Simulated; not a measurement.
# A ladder of settings on 2H-TaSe2 hexagonal flake, bare edges (36 atoms), part 3 of 3

One fixed geometry of 2H-TaSe2 hexagonal flake, bare edges (36 atoms) is solved on a ladder of settings. A setting counts as converged where the r.m.s. difference of forces stays under 1 % of the r.m.s. force.

Kohn-Sham DFT, PBE, PAW (set soft_2, large core), plane waves.

The cell: 24 Se and 12 Ta. Beside vacuum, support functions can miss their usual error bounds without a warning. The main run has no spin polarisation. Spin–orbit coupling is left out.

So far. Step 8 (Functional RPBE): Forces differ from the reference by 117 meV/Å r.m.s., 12 % of their size. Step 9 (A changed input): The fault in the input: mixing far too strong (scf.mixing). The fix is to take out scf.mixing.

## Step 11: The reference in detail (continued)

Valence density in the ac plane at fractional y = 0.330, with atoms of Se and Ta within 0.2 Å of it. It is the smooth field of the valence electrons, not physical close to the nuclei.

Ten steps, logarithmic in the rise over the least value, from '0' (0.0 e/Å³) to '9' (4.2 e/Å³), each cell a mean:
```
00000000000000000000000000000000000000000000
00000000000000000000000000000000000000000000
00000000000000000000000000000000000000000000
00000000000000000000000000000000000000000000
00000000000000000000000000000000000000000000
00000000000000011100000000000000111000000000
00000000000001234332100000000123343210000000
00000000000013466654211111111245666531111100
00000000000124664565322222212356546643222111
00000000000124665565433333222356556654333221
00000000000123455555688753222345555557886321
00000000000112333345899974333333444479998521
00000000000112344445899974323344444579998521
00000000000123566665567643222345666556765321
00000000000124664565433333222356446653332221
00000000000124565565322222211356556542111111
00000000000012455553211111101134555421000000
00000000000001123221000000000012222100000000
00000000000000000000000000000000000000000000
00000000000000000000000000000000000000000000
00000000000000000000000000000000000000000000
00000000000000000000000000000000000000000000
00000000000000000000000000000000000000000000
00000000000000000000000000000000000000000000
```
Columns run along a (16.0 Å, from fractional 0.00 to 0.80 of the cell), rows up along c (13.3 Å). Atoms in or near the plane, at fractional coordinates: Se at (0.30, 0.63), Se at (0.30, 0.37), Ta at (0.40, 0.50), Se at (0.60, 0.63), Se at (0.60, 0.38), Ta at (0.70, 0.50).

Mean Löwdin charges: Se -0.24, Ta +0.67 e (they miss 0.77 % of the electrons, so they add up to more than the cell's charge). Just under the Fermi level the largest share is Se p (54 % of the projected weight), just over it Ta d (60 % of the projected weight).

## Step 12: Local order

These statistics describe the geometry on which the runs were made.

Normalised to the volume that the atoms fill. Pair distribution functions g(r), in bins of 0.2 Å:

| r (Å) | total | Se-Se | Se-Ta | Ta-Ta |
| --- | --- | --- | --- | --- |
| 2.50 | 3.24 | 0.00 | 7.30 | 0.00 |
| 2.70 | 1.13 | 0.00 | 2.54 | 0.00 |
| 2.90 | 0.00 | 0.00 | 0.00 | 0.00 |
| 3.10 | 0.00 | 0.00 | 0.00 | 0.00 |
| 3.30 | 0.96 | 1.76 | 0.00 | 1.54 |
| 3.50 | 2.55 | 3.88 | 0.00 | 7.45 |
| 3.70 | 0.00 | 0.00 | 0.00 | 0.00 |
| 3.90 | 0.00 | 0.00 | 0.00 | 0.00 |
| 4.10 | 0.00 | 0.00 | 0.00 | 0.00 |
| 4.30 | 1.10 | 0.00 | 2.50 | 0.00 |
| 4.50 | 0.00 | 0.00 | 0.00 | 0.00 |
| 4.70 | 0.77 | 1.74 | 0.00 | 0.00 |
| 4.90 | 0.25 | 0.56 | 0.00 | 0.00 |
| 5.10 | 0.00 | 0.00 | 0.00 | 0.00 |
| 5.30 | 0.00 | 0.00 | 0.00 | 0.00 |
| 5.50 | 1.16 | 0.00 | 2.62 | 0.00 |
| 5.70 | 0.00 | 0.00 | 0.00 | 0.00 |
| 5.90 | 0.61 | 0.90 | 0.00 | 1.87 |
| 6.10 | 0.01 | 0.03 | 0.00 | 0.00 |
| 6.30 | 0.00 | 0.00 | 0.00 | 0.00 |
| 6.50 | 0.00 | 0.00 | 0.00 | 0.00 |
| 6.70 | 0.12 | 0.26 | 0.00 | 0.00 |
| 6.90 | 0.57 | 1.00 | 0.00 | 1.12 |
| 7.10 | 0.00 | 0.00 | 0.00 | 0.00 |
| 7.30 | 0.44 | 0.00 | 0.98 | 0.00 |
| 7.50 | 0.03 | 0.06 | 0.00 | 0.00 |
| 7.70 | 0.18 | 0.39 | 0.00 | 0.00 |
| 7.90 | 0.00 | 0.00 | 0.00 | 0.00 |

Bonds by pair of elements; cutoffs follow the first minimum of g(r), held within bounds set by covalent radii, and pairs that aren't listed don't count as bonded:

| pair A-B | cutoff (Å) | bonds | mean length (Å) | spread (Å) | shortest (Å) | B about A | A about B |
| --- | --- | --- | --- | --- | --- | --- | --- |
| Se-Ta | 3.02 | 60 | 2.59 | 0.024 | 2.53 | 2.5 | 5 |

How many atoms have how many bonded neighbours:

| element | mean | 2 | 3 | 4 | 6 |
| --- | --- | --- | --- | --- | --- |
| Se | 2.5 | 12 | 12 | 0 | 0 |
| Ta | 5 | 0 | 0 | 6 | 6 |

Bond angles (no mean is given where the spread exceeds 20°):

| angle | count | mean (°) | spread (°) |
| --- | --- | --- | --- |
| Se-Ta-Se | 126 | - | - |
| Ta-Se-Ta | 48 | 83 | 0.7 |

Bond length by coordination (bonds to H left out):

| element | coordination | atoms | mean bond length (Å) |
| --- | --- | --- | --- |
| Se | 2 | 12 | 2.59 |
| Se | 3 | 12 | 2.59 |
| Ta | 4 | 6 | 2.58 |
| Ta | 6 | 6 | 2.59 |

Counting bonds as in the table, 50 % of Se atoms have 2 and as many 3 and 50 % of Ta atoms have 4 and as many 6 bonded neighbours.

Local excerpt of 11 atoms (numbers count through the whole input) about Se4, picked at random; x, y, z are measured from there.

| atom | x | y | z | distance (Å) | bonds | Löwdin charge (e) | Fx | Fy | Fz (eV/Å) |
| --- | --- | --- | --- | --- | --- | --- | --- | --- | --- |
| Se4 | 0.00 | 0.00 | 0.00 | 0.00 | 2 | -0.31 | -0.60 | 0.61 | -0.36 |
| Ta3 | -0.91 | 1.73 | -1.69 | 2.59 | 4 | 0.66 | 3.15 | -1.60 | 0.07 |
| Ta6 | 2.02 | 0.02 | -1.69 | 2.63 | 6 | 0.76 | -0.56 | -0.14 | 0.30 |
| Se5 | 0.01 | 0.02 | -3.38 | 3.38 | 2 | -0.30 | -0.66 | 0.56 | 0.27 |
| Se1 | 2.98 | -1.70 | -0.02 | 3.43 | 2 | -0.29 | 0.99 | -0.57 | -0.13 |
| Se7 | 2.99 | 1.73 | 0.01 | 3.45 | 3 | -0.19 | 0.19 | 0.10 | 0.35 |
| Se10 | 0.03 | 3.45 | -0.04 | 3.45 | 3 | -0.16 | -1.31 | -0.06 | 0.66 |
| Ta12 | 2.01 | 3.44 | -1.68 | 4.33 | 6 | 0.60 | -0.58 | -0.17 | 0.06 |
| Se8 | 2.99 | 1.70 | -3.31 | 4.77 | 3 | -0.17 | 0.19 | 0.41 | -0.99 |
| Se2 | 2.97 | -1.71 | -3.34 | 4.78 | 2 | -0.31 | 0.94 | -0.47 | 0.17 |
| Se11 | 0.00 | 3.46 | -3.35 | 4.81 | 3 | -0.16 | -1.07 | -0.05 | -0.56 |

The column of bonds counts only the pairs Se-Ta within 3.02 Å; other neighbours, such as metal atoms beside each other in a compound, aren't counted, and periodic images can show an atom twice.

## Step 13: What came out

| Property | Result |
| --- | --- |
| free energy per atom | -5029.7718 eV/atom |
| r.m.s. force component | 1.012 eV/Å |
| wall time of the 7 DFT runs | 6.8 min |

**Reading.** Tightening the reference moves its forces by 0.018 % with a cutoff of 600 eV, within the tolerance. Of the other numerical variants, support functions medium (0.013 %) stays within 1 % of the reference. Accuracy low had no effect here: forces stay within 0.002 meV/Å and the energy within 0.002 meV/atom. Among the changes of functional, dispersion, potentials or spin set against this reference, functional PBEsol moves the forces most, by 220 meV/Å r.m.s. (22 %). At 36 atoms the run with support functions medium takes roughly 3.5 times the time of plane waves (whose run also made extra analyses, so the like-for-like ratio is larger), in 25 SCF cycles against 21. Differences between support functions and plane waves include what basis error the plane-wave run still has.

4 levels are partly filled, by over 2 % (at Γ alone): no clear gap opens at this level. Levels of broken or missing bonds inside a gap of the host would look the same. Counting bonds as in the table, 50 % of Se atoms have 2 and as many 3 and 50 % of Ta atoms have 4 and as many 6 bonded neighbours.

**Limits.** The geometry was built by rule, was displaced at random and isn't relaxed at this level: its force components are 1.0 eV/Å r.m.s.

Measured cost of this study's runs, whether or not they are used above (TaSe2, 36 atoms, k-mesh 1×1×1), all on 8 threads of Arm Neoverse V1, shared host:

| run | level | cutoff | wall time |
| --- | --- | --- | --- |
| SCF and DOS | PBE | 420 eV | 34 s |
| SCF and DOS (altered settings) | PBE | 420 eV | 32 s |
| SCF and DOS | PBE | 580 eV | 1.8 min |
| SCF and DOS | PBEsol | 420 eV | 32 s |
| SCF and DOS | PBE | 600 eV | 52 s |
| SCF and DOS | PBE, medium-accuracy support functions | 420 eV | 2 min |
| SCF and DOS | RPBE | 420 eV | 31 s |

[Logs are printed without paths, hosts, clocks, repeated set-up lines and the standing remarks that a program may print on its own settings, such as how far it seeks lower states.]

[Hosts, paths, dates, database ids (printed as entryN), source tags and the programs' standing remarks are cut or masked in the printed files.]
